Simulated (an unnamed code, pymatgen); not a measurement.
**What cell gives these lines?**

Radiation: X-rays of λ = 0.7749 Å. One phase. It contains Mo and Zn.

Simulated with pymatgen: kinematic powder X-ray diffraction, neutral independent atoms without anomalous dispersion, Lorentz-polarisation factor of an unpolarised beam without monochromator; isotropic B of 1.2 Å² (Mo) and 1.46 Å² (Zn). Listed are lines of intensity 2 or more between 2° and 40°.

```csv
2θ (°),I
11.626,2.6
16.470,2.1
20.207,100.0
23.374,47.2
33.294,26.0
39.257,25.8
```

Find the lattice, the cell and the symmetry.

Take 1/d² = (2 sin θ/λ)² for each line. The values are whole multiples N of one number, 0.068335 Å⁻², so the metric is cubic with N = h² + k² + l².

```
2θ (°)  1/d² (Å⁻²)   N  hkl  a = d√N (Å)
11.626     0.06833   1  100       3.8255
16.470     0.13667   2  110       3.8255
20.207     0.20500   3  111       3.8254
23.374     0.27334   4  200       3.8254
33.294     0.54669   8  220       3.8254
39.257     0.75169  11  311       3.8254
```

Cell: a = 3.8254 Å; volume 56.0 Å³.

In the true structure no condition holds for general hkl: the lattice is primitive. The space group sets no further condition on zones or rows. Absences alone leave P23, Pm-3, P432, P-43m and Pm-3m; intensities must choose among them. Among the listed lines only 100 and 110 break h, k, l all odd or all even, so the primitive lattice rests on few lines.

The lines alone don't give the cell's content. In the model, 1 formula unit of Zn3Mo fills the cell, 14.0 Å³ a site, density 8.67 g/cm³.

The pattern was computed from this structure, Zn₃Mo, Pm-3m (no. 221):

| site | atom | x | y | z |
| --- | --- | --- | --- | --- |
| 1a | Mo | 0 | 0 | 0 |
| 3c | Zn | 1/2 | 1/2 | 0 |

A made-up structure: cell and coordinates come from a r2SCAN relaxation of a made-up starting structure.

Wall times of the underlying runs (Zn3Mo), all on 4 threads of Arm Neoverse V1, shared host:

| program | run | level | atoms | k-mesh | cutoff | wall time |
| --- | --- | --- | --- | --- | --- | --- |
| pymatgen | X-ray powder pattern | – | – | – | – | 1.5 s |
| unnamed code | cell relaxation | r2SCAN | 4 | 7×7×7 | 500 eV | 6 s |

[Logs are printed without paths, hosts, clocks, repeated set-up lines and the standing remarks that a program may print on its own settings, such as how far it seeks lower states.]

[A formula made up here can match a known compound.]
